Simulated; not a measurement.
# Scatterers in a linear Be chain

Which defect blocks the current most, and in which spin?

Calculated with an electronic-structure code; DFT LDA, plane waves, PAW; relaxation of a chain's period, in the first sound run; inputs show where later runs differ.

## Step 1: The starting structure

The cell holds 1 atom: 1 Be. Its edges and angles: a = 7.500 Å, b = 7.500 Å, c = 1.786 Å, α = 90.0°, β = 90.0°, γ = 90.0°. Vacuum lies along a and b. The structure's axis is c.

## Step 2: The relaxed wire

Band widths follow the bond lengths, so the chain is relaxed first. The atoms and the third cell vector are free; the box across stays fixed as vacuum. Moments are seeded so that a magnetic state can form if it lies lower. A Fermi-Dirac smearing is set since the result may be a metal. The pressure printed is a third of the stress's trace over the whole box, vacuum included; only the stress along the axis is relaxed.

Input file input.yaml:

```yaml
crystal:
  lattice:
    - [7.5, 0.0, 0.0]
    - [0.0, 7.5, 0.0]
    - [0.0, 0.0, 1.7856]
  atoms:
    - { symbol: Be, position: [0.5, 0.5, 0.0], spin: 0.5 }
magnetization:
  spin_polarized: true
kpoints:
  mp_grid: { grid: [1, 1, 45] }
scf:
  occupations: { method: fermi_dirac, width: 0.05 }
hamiltonian:
  xc: lda
relax:
  cell: { fix: [a, b, alpha, beta, gamma] }
  max_steps: 60
```

Started as:

```console
> dft run input.yaml --threads 4 --pin off --max-ram 8192MiB --backend cpu --events-out ev --progress --plain --runs-dir out
```

Numbers of over 12 decimals in the logs are rounded to 6 here.

The program printed:

```text
Engine: dft, x86_64-unknown-linux-gnu
Pseudopotentials: kind: paw
Pseudopotential: Be, paw, valence charge 2, recommended cutoff 420 eV (normal), Be.paw
Functional definition: SPW92
  exchange = slater_x
  correlation = pw_c
Crystal: 1 atoms, lattice volume = 100.440 Å³
Basis set: ecut = 420 eV, 1925 PW (Γ)
Bands: 6, of which v1, the nominal top of the filled ones, is band 1 counted from 1 (0 counted from 0)
Symmetry: 16 space group operations
Space group: P4/mmm (ITA 123), of the structure as read, at distance tolerance 4.6e-5 Å
Magnetic group: BNS 123.339 (UNI 999), of the structure as read, at distance tolerance 4.6e-5 Å
k-points: 23 of 45
Non-local potential: Be, projectors of the file, l = 0: 2, l = 1: 2, l = 2: 1
PAW form: soft (Blöchl's): semilocal exchange-correlation on the pseudo side does not see the compensation charge
PAW frozen core: Be, regenerated for the run's functional, and the local potential with it (the file was generated under x = pbe(κ = 0.804, μ = 0.219515), c = pbe(β = 0.066725))
PAW one-centre angular grid: Be, 110 points (default); XC on 64 Gauss nodes
Initial density: superposition of atomic densities (neutral atoms: chi_scale 0, normalization atom)
Starting moments: Σ|m| = 0.5 μB on 1 of 1 site
Initial wavefunctions: pseudopotential atomic-orbital guess
Functional: x = slater, c = lda
SCF iter   1: F=—  HF=-85.645309 eV  |F-HF|=—  |Δ(HF+E_count)|=         —  Δρ=2.24e-2 (↑1.80e-2 ↓2.24e-2)  dr2=2.07e0  dr2_m=3.41e-2  M=0.002 μB ∫|m|=0.014 μB  β_m=0.30  ethr=3.10e-3  ⟨swp⟩=6.0  Hψ=3105  notcnv=0
preconditioner: auto → none  [insulator: Δε(μ)=0.469 eV  Ē_g=9.881 eV  σ=0.050 eV  W_gap=0.98  n_scr=8 (ndim 8)  ℏωp=5.2 eV  f_vac=0.490  D(μ)=0.03/eV (n_scr^D=0)  ε∞_Penn≈1.3]
SCF iter   2: F=—  HF=-85.162501 eV  |F-HF|=—  |Δ(HF+E_count)|=   4.83e-1  Δρ=1.14e-2 (↑1.04e-2 ↓1.14e-2)  dr2=5.89e-1  dr2_m=8.21e-3  M=0.097 μB ∫|m|=0.097 μB  β_m=0.30  ethr=3.10e-3  ⟨swp⟩=2.4  Hψ=877  notcnv=0  defer=29
preconditioner: auto → LDOS  [metal: Δε(μ)=0.050 eV  Ē_g=9.093 eV  σ=0.050 eV  W_gap=0.24  n_scr=8 (ndim 8)  ℏωp=5.2 eV  f_vac=0.524  D(μ)=1.20/eV (n_scr^D=8)]
spin=Collinear: LDOS preconditioning applied to the charge; magnetization (m = ρ↑ − ρ↓) channel mixes plain (no charge-response kernel on spin).
SCF iter   3: F=—  HF=-85.043358 eV  |F-HF|=—  |Δ(HF+E_count)|=   1.19e-1  Δρ=4.80e-3 (↑4.00e-3 ↓4.80e-3)  dr2=1.29e-1  dr2_m=7.90e-4  M=0.354 μB ∫|m|=0.354 μB  β_m=1.00  ethr=3.10e-3  ⟨swp⟩=2.5  Hψ=518  notcnv=0  defer=29
SCF iter   4: F=—  HF=-85.014563 eV  |F-HF|=—  |Δ(HF+E_count)|=   2.88e-2  Δρ=2.93e-3 (↑2.93e-3 ↓7.76e-4)  dr2=6.13e-3  dr2_m=2.65e-3  M=0.356 μB ∫|m|=0.356 μB  β_m=1.00  ethr=3.10e-3  ⟨swp⟩=2.4  Hψ=419  notcnv=0  defer=29
SCF iter   5: F=—  HF=-85.021654 eV  |F-HF|=—  |Δ(HF+E_count)|=   7.09e-3  Δρ=2.09e-3 (↑7.38e-4 ↓2.09e-3)  dr2=9.19e-3  dr2_m=1.04e-3  M=0.420 μB ∫|m|=0.420 μB  β_m=1.00  ethr=3.07e-4  ⟨swp⟩=2.5  Hψ=444  notcnv=0  defer=33
SCF iter   6: F=—  HF=-85.021814 eV  |F-HF|=—  |Δ(HF+E_count)|=   1.61e-4  Δρ=1.08e-3 (↑3.95e-4 ↓1.08e-3)  dr2=1.22e-3  dr2_m=3.73e-4  M=0.438 μB ∫|m|=0.438 μB  β_m=1.00  ethr=3.07e-4  ⟨swp⟩=1.9  Hψ=336  notcnv=0  defer=33
SCF iter   7: F=—  HF=-85.022336 eV  |F-HF|=—  |Δ(HF+E_count)|=   5.22e-4  Δρ=3.73e-4 (↑2.15e-4 ↓3.73e-4)  dr2=1.37e-4  dr2_m=4.26e-5  M=0.444 μB ∫|m|=0.444 μB  β_m=0.30  ethr=6.09e-5  ⟨swp⟩=1.5  Hψ=274  notcnv=0  defer=33
Mixer restart at iter 7: flushing history
spin-set hold released at iteration 7 (site moments contracting): the magnetisation degrees of freedom join the quasi-Newton model from the next iteration; the mixer history was flushed
SCF iter   8: F=—  HF=-85.022475 eV  |F-HF|=—  |Δ(HF+E_count)|=   1.38e-4  Δρ=2.82e-4 (↑1.54e-4 ↓2.82e-4)  dr2=8.45e-5  dr2_m=2.63e-5  M=0.445 μB ∫|m|=0.445 μB  β_m=0.65  ethr=6.85e-6  ⟨swp⟩=1.0  Hψ=243  notcnv=0  defer=33
SCF iter   9: F=—  HF=-85.022616 eV  |F-HF|=—  |Δ(HF+E_count)|=   1.41e-4  Δρ=4.44e-5 (↑2.46e-5 ↓4.44e-5)  dr2=7.50e-6  dr2_m=5.88e-7  M=0.446 μB ∫|m|=0.446 μB  β_m=0.82  ethr=4.22e-6  ⟨swp⟩=1.9  Hψ=322  notcnv=0  defer=33
SCF iter  10: F=—  HF=-85.022616 eV  |F-HF|=—  |Δ(HF+E_count)|=   1.06e-7  Δρ=8.80e-6 (↑8.80e-6 ↓7.98e-6)  dr2=7.49e-7  dr2_m=1.75e-9  M=0.447 μB ∫|m|=0.447 μB  β_m=0.91  ethr=3.75e-7  ⟨swp⟩=1.5  Hψ=273  notcnv=0  defer=33
SCF iter  11: F=—  HF=-85.022616 eV  |F-HF|=—  |Δ(HF+E_count)|=   4.46e-8  Δρ=5.53e-6 (↑3.62e-6 ↓5.53e-6)  dr2=1.56e-8  dr2_m=1.56e-8  M=0.446 μB ∫|m|=0.447 μB  β_m=0.96  ethr=5.00e-9  ⟨swp⟩=2.4  Hψ=728  notcnv=0
SCF iter  12: F=-85.022616 eV  HF=-85.022616 eV  |F-HF|=3.34e-10  |Δ(HF+E_count)|=   4.07e-8  Δρ=7.11e-7 (↑7.11e-7 ↓5.39e-7)  dr2=5.83e-10  dr2_m=2.88e-11  M=0.446 μB ∫|m|=0.446 μB  ethr=7.80e-10  ⟨swp⟩=3.3  Hψ=508  notcnv=0
SCF 1 converged in 12 iterations: F = -85.022616 eV  dr2 = 5.83e-10
  greatest PAW one-centre occupation: 0.573 electrons in one spin orbital (limit 2), on the Be atom at site 0 (counted from 0), in its partial waves of l = 1
relax step   1: F+E_penalty+E_count = -85.02261599 eV  Δ(F+E_penalty+E_count) = +0.000e0 eV  max|allowed force component| = 0.000e0 eV/Å  Δτ_max = 0.0000 Å  P = +3.116 GPa  Ω = 100.440 Å³  fix = [a, b, alpha, beta, gamma]  reactions: a -0.014, b -0.014 GPa  (12 SCF iters, dr2 threshold 1.00e-7 eV, accepted)
Crystal: 1 atoms, lattice volume = 105.336 Å³
Basis set: ecut = 420 eV, 2031 PW (Γ)
Initial density: handed on by an earlier stage of this run
Starting moments: Σ|m| = 0.5 μB on 1 of 1 site; this step starts from the density that it was given
Initial wavefunctions: those handed on with the density
iter 1 solved again at ethr=5.94e-4 eV; its pass at ethr=3.10e-3 eV (dr2=1.19e-2 eV) is discarded
SCF iter   1: F=—  HF=-85.258664 eV  |F-HF|=—  |Δ(HF+E_count)|=         —  Δρ=2.09e-3 (↑2.09e-3 ↓6.87e-4)  dr2=1.19e-2  dr2_m=5.96e-4  M=0.412 μB ∫|m|=0.413 μB  β_m=0.30  ethr=5.94e-4  ⟨swp⟩=1.0  Hψ=3375  notcnv=0
preconditioner: auto → LDOS  [metal: Δε(μ)=0.074 eV  Ē_g=8.020 eV  σ=0.050 eV  W_gap=0.35  n_scr=8 (ndim 8)  ℏωp=5.1 eV  f_vac=0.559  D(μ)=1.17/eV (n_scr^D=8)]
spin=Collinear: LDOS preconditioning applied to the charge; magnetization (m = ρ↑ − ρ↓) channel mixes plain (no charge-response kernel on spin).
SCF iter   2: F=—  HF=-85.257218 eV  |F-HF|=—  |Δ(HF+E_count)|=   1.45e-3  Δρ=1.63e-3 (↑1.63e-3 ↓4.89e-4)  dr2=6.11e-3  dr2_m=5.35e-4  M=0.398 μB ∫|m|=0.398 μB  β_m=0.65  ethr=5.94e-4  ⟨swp⟩=1.0  Hψ=276  notcnv=0
[...]
SCF iter   3: F=—  HF=-85.406524 eV  |F-HF|=—  |Δ(HF+E_count)|=   2.43e-4  Δρ=6.40e-4 (↑4.71e-4 ↓6.40e-4)  dr2=2.00e-4  dr2_m=2.36e-4  M=0.228 μB ∫|m|=0.228 μB  β_m=0.82  ethr=2.62e-4  ⟨swp⟩=1.8  Hψ=337  notcnv=0
SCF iter   4: F=—  HF=-85.407541 eV  |F-HF|=—  |Δ(HF+E_count)|=   1.02e-3  Δρ=3.81e-4 (↑1.85e-4 ↓3.81e-4)  dr2=1.87e-4  dr2_m=5.81e-5  M=0.196 μB ∫|m|=0.196 μB  β_m=0.91  ethr=1.00e-5  ⟨swp⟩=2.0  Hψ=328  notcnv=0
SCF iter   5: F=—  HF=-85.407654 eV  |F-HF|=—  |Δ(HF+E_count)|=   1.14e-4  Δρ=1.13e-4 (↑5.50e-5 ↓1.13e-4)  dr2=2.94e-5  dr2_m=4.30e-6  M=0.182 μB ∫|m|=0.183 μB  β_m=0.96  ethr=9.33e-6  ⟨swp⟩=1.5  Hψ=306  notcnv=0
SCF iter   6: F=—  HF=-85.407660 eV  |F-HF|=—  |Δ(HF+E_count)|=   6.03e-6  Δρ=1.70e-5 (↑1.67e-5 ↓1.70e-5)  dr2=1.10e-6  dr2_m=2.18e-8  M=0.179 μB ∫|m|=0.179 μB  β_m=0.98  ethr=1.47e-6  ⟨swp⟩=1.9  Hψ=323  notcnv=0
iter 7 did not close the SCF: its close was put off for a magnetic moment that had not settled (scf_convergence_deferred on its scf_iter line)
SCF iter   7: F=-85.407661 eV  HF=-85.407661 eV  |F-HF|=7.03e-9  |Δ(HF+E_count)|=   6.22e-7  Δρ=3.35e-6 (↑2.53e-6 ↓3.35e-6)  dr2=3.78e-8  dr2_m=1.35e-9  M=0.179 μB ∫|m|=0.179 μB  β_m=0.99  ethr=5.00e-9  ⟨swp⟩=2.5  Hψ=813  notcnv=0
SCF iter   8: F=-85.407661 eV  HF=-85.407661 eV  |F-HF|=2.12e-10  |Δ(HF+E_count)|=  4.53e-10  Δρ=7.85e-7 (↑6.33e-7 ↓7.85e-7)  dr2=1.48e-9  dr2_m=1.59e-11  M=0.179 μB ∫|m|=0.179 μB  ethr=1.89e-9  ⟨swp⟩=1.7  Hψ=773  notcnv=0
SCF 3 converged in 8 iterations: F = -85.407661 eV  dr2 = 1.48e-9
  greatest PAW one-centre occupation: 0.460 electrons in one spin orbital (limit 2), on the Be atom at site 0 (counted from 0), in its partial waves of l = 0
relax step   3: F+E_penalty+E_count = -85.40766109 eV  Δ(F+E_penalty+E_count) = -1.496e-1 eV  max|allowed force component| = 0.000e0 eV/Å  Δτ_max = 0.0000 Å  P = +1.209 GPa  Ω = 110.233 Å³  energy of the carried Pulay correction = -1.966e-4 eV  fix = [a, b, alpha, beta, gamma]  reactions: a -0.056, b -0.056 GPa  (8 SCF iters, dr2 threshold 1.00e-7 eV, accepted)
[...]
relax step   4: F+E_penalty+E_count = -85.49369362 eV  Δ(F+E_penalty+E_count) = -8.603e-2 eV  max|allowed force component| = 0.000e0 eV/Å  Δτ_max = 0.0000 Å  P = +0.527 GPa  Ω = 115.255 Å³  energy of the carried Pulay correction = -2.933e-4 eV  fix = [a, b, alpha, beta, gamma]  reactions: a -0.085, b -0.085 GPa  (11 SCF iters, dr2 threshold 1.00e-7 eV, accepted)
[...]
relax step   5: F+E_penalty+E_count = -85.51987880 eV  Δ(F+E_penalty+E_count) = -2.619e-2 eV  max|allowed force component| = 0.000e0 eV/Å  Δτ_max = 0.0000 Å  P = -0.068 GPa  Ω = 120.277 Å³  energy of the carried Pulay correction = -3.875e-4 eV  fix = [a, b, alpha, beta, gamma]  reactions: a -0.098, b -0.098 GPa  (8 SCF iters, dr2 threshold 1.00e-7 eV, accepted)
Initial wavefunctions: pseudopotential atomic-orbital guess (no wavefunctions were taken with the density)
iter 1 solved again at ethr=8.54e-7 eV; its pass at ethr=3.10e-3 eV (dr2=1.71e-5 eV) is discarded
SCF iter   1: F=—  HF=-85.522093 eV  |F-HF|=—  |Δ(HF+E_count)|=         —  Δρ=5.89e-5 (↑5.89e-5 ↓5.89e-5)  dr2=1.97e-6  dr2_m=3.86e-13  M=0.000 μB ∫|m|=0.000 μB  β_m=0.30  ethr=8.54e-7  ⟨swp⟩=2.7  Hψ=3458  notcnv=0
preconditioner: auto → none  [insulator: Δε(μ)=0.297 eV  Ē_g=7.053 eV  σ=0.050 eV  W_gap=0.89  n_scr=8 (ndim 8)  ℏωp=4.8 eV  f_vac=0.554  D(μ)=0.33/eV (n_scr^D=0)  ε∞_Penn≈1.5]
SCF iter   2: F=—  HF=-85.522097 eV  |F-HF|=—  |Δ(HF+E_count)|=   3.17e-6  Δρ=4.13e-5 (↑4.13e-5 ↓4.13e-5)  dr2=9.08e-7  dr2_m=2.20e-13  M=0.000 μB ∫|m|=0.000 μB  β_m=0.61  ethr=9.85e-8  ⟨swp⟩=1.0  Hψ=276  notcnv=0
SCF iter   3: F=—  HF=-85.522100 eV  |F-HF|=—  |Δ(HF+E_count)|=   3.38e-6  Δρ=2.59e-6 (↑2.59e-6 ↓2.59e-6)  dr2=3.55e-9  dr2_m=7.24e-15  M=0.000 μB ∫|m|=0.000 μB  β_m=0.63  ethr=4.54e-8  ⟨swp⟩=2.0  Hψ=322  notcnv=0
SCF iter   4: F=—  HF=-85.522100 eV  |F-HF|=—  |Δ(HF+E_count)|=   1.28e-8  Δρ=1.04e-7 (↑1.04e-7 ↓1.03e-7)  dr2=1.70e-11  dr2_m=1.28e-15  M=0.000 μB ∫|m|=0.000 μB  β_m=0.81  ethr=1.78e-10  ⟨swp⟩=2.0  Hψ=322  notcnv=0
SCF iter   5: F=-85.522100 eV  HF=-85.522100 eV  |F-HF|=0.00e0  |Δ(HF+E_count)|=  1.17e-11  Δρ=3.26e-9 (↑2.93e-9 ↓3.26e-9)  dr2=1.17e-13  dr2_m=5.45e-17  M=0.000 μB ∫|m|=0.000 μB  ethr=1.00e-12  ⟨swp⟩=4.7  Hψ=612  notcnv=0
the starting moments were not kept: the SCF closed with an absolute magnetisation of 5.0e-9 μB, where they sum to 0.5 μB in size (1 site). That is at most 0.1 of that sum. Measured as dr2_m measures the in/out step, that magnetisation stands 1.1e-17 eV from none, at or under the dr2_threshold of 1.0e-11 eV: it is no larger than a step whose dr2_m would equal this threshold.
SCF 6 converged in 5 iterations: F = -85.522100 eV  dr2 = 1.17e-13
  greatest PAW one-centre occupation: 0.418 electrons in one spin orbital (limit 2), on the Be atom at site 0 (counted from 0), in its partial waves of l = 0
relax step   6: F+E_penalty+E_count = -85.52210000 eV  Δ(F+E_penalty+E_count) = -2.221e-3 eV  max|allowed force component| = 0.000e0 eV/Å  Δτ_max = 0.0000 Å  P = -0.053 GPa  Ω = 120.277 Å³  fix = [a, b, alpha, beta, gamma]  reactions: a -0.092, b -0.092 GPa  stress off target by 2.55e-2 GPa on what of the cell is left free  SCF on the basis re-selected at this cell (its energy is not comparable with the rows above)  (5 SCF iters)
basis re-selected at this cell: Δ(F+E_penalty+E_count) = -2.221e-3 eV, ΔP = +0.016 GPa vs the last step (what re-selecting the basis moved, of the pressure what is left beyond the Pulay correction that the steps carried, after the strain that the cell walked since its last selection, with what the two solves' SCF thresholds leave and, on support functions, any second-order correction that the steps lacked; it is no measure of the basis error at this ecutwfc). The dense FFT grid was sized anew with the basis: this SCF ran on 54×54×15 points, the steps before it on 54×54×12, so part of this shift can come from that change (see relax.cell in the input reference). [rest of the remark cut]
SCF converged after 5 iterations
Magnetization: 0.0000 μB (1.0000 up, 1.0000 down)
Absolute magnetization: 0.0000 μB (∫|ρ↑−ρ↓|, with the PAW one-centre terms)
Spin contamination: 0.0000 ħ² per cell (⟨S²⟩ above its minimum at these occupations)
Per-site moments (μB) at R_I (Å): [(2.4912755618495434e-9, 0.8820306)]
Free energy (F): -85.522100 eV
Harris-Foulkes:  -85.522100 eV  (|F-HF|=0.00e0)
Internal energy: -85.518307 eV  (E = F + TS)
E sigma→0 (E₀):  -85.520203 eV
Entropy (-TS):   -0.003793 eV (-3.793 meV/atom)
Fermi energy:    -2.520759 eV
--- Per-component energies (eV) ---
  E_band       = -9.628430
  E_kinetic    = 15.367320
  E_local      = -48.811509  (includes V_loc(G=0)·N_el)
  E_nonlocal   = 5.973592
  E_hartree    = 18.049807
  E_xc         = -16.376440
  E_vxc        = -16.697184  (∫ρ·V_xc dr)
  E_paw        = -55.130238  (= ΣΔE_a)
  E_vpaw       = -1.560260  (= ΣTr[D̂ρ^β])
  E_aug_tail   = -0.000000  (compensation charges beyond the density's cutoff)
  E_ewald      = -4.621126
  E_core_change = 0.030287  (= ΣΔE_core)
  E_smearing   = -0.003793  (= −TS)
  E_closure    = -0.000000  (closes the sum)
  Σ components = -85.522100   (vs F -85.522100, Δ=0.00e0)
--- Forces (eV/Å), atoms counted from 1 ---
  atom   1  Be     0.00000000    -0.00000000     0.00000000
  max |Σ_I F_I| component: 1.58e-30 eV/Å
--- Stress (GPa, compression-positive) ---
       -0.091642       0.000000       0.000000
        0.000000      -0.091642       0.000000
        0.000000       0.000000       0.025479
  P = ⅓ Tr σ = -0.0526 GPa (-0.526 kbar)
--- Relaxed structure (5 steps of the walk, 5 accepted, 1 SCFs on fresh bases) ---
  F+E_penalty+E_count = -85.52210000 eV   max|allowed force component| = 0.000e0 eV/Å   (the final SCF, on the basis selected at the relaxed cell)
  cell:  # Å, volume = 120.2769 Å³
    - [7.5, 0.0, 0.0]
    - [0.0, 7.5, 0.0]
    - [0.0, 0.0, 2.138256]
  atoms:
    - { symbol: Be, position: [0.5, 0.5, 0.0] }
```

Elapsed: 4 s, on 4 threads of Intel Xeon Platinum 8175M at 2.50GHz (Skylake/Cascade Lake), shared host; peak memory 0.35 GiB.

Step by step:

```
step  energy less that of the first step (eV)  largest force component (eV/Å)  pressure (GPa)  volume (Å³)
   1                                   0.0000                          0.0000            3.12       100.44
   2                                  -0.2355                          0.0000            2.04       105.34
   3                                  -0.3850                          0.0000            1.21       110.23
   4                                  -0.4711                          0.0000            0.53       115.25
   5                                  -0.4973                          0.0000           -0.07       120.28
  6*                                  -0.4995                          0.0000           -0.05       120.28
```

Relaxation steps marked * repeat the geometry before them on a plane-wave basis chosen anew for their cell, so energy and pressure can jump there.

```
cell as run  before  after   change
      c (Å)   1.786  2.138  +19.8 %
```

Final coordinates:

```xyz
1
Lattice="7.5000 0.0000 0.0000 0.0000 7.5000 0.0000 0.0000 0.0000 2.1383" Properties=species:S:1:pos:R:3
Be    3.7500    3.7500    0.0000
```

Numbers from this step:

```
energy at zero smearing    : -85.5202 eV
cell length along the wire : 2.138 Å
```

The cell's length comes to 2.138 Å with no moment. That is +20 % against the start, more than a small adjustment.

The cell grew by 19.8 % in its periodic edges.

(Part 1 of 5 ends here.)

[Logs are printed without paths, hosts, clocks, repeated set-up lines and the standing remarks that a program may print on its own settings, such as how far it seeks lower states.]

[Hosts, paths, dates, database ids (printed as entryN), source tags and the programs' standing remarks are cut or masked in the printed files.]
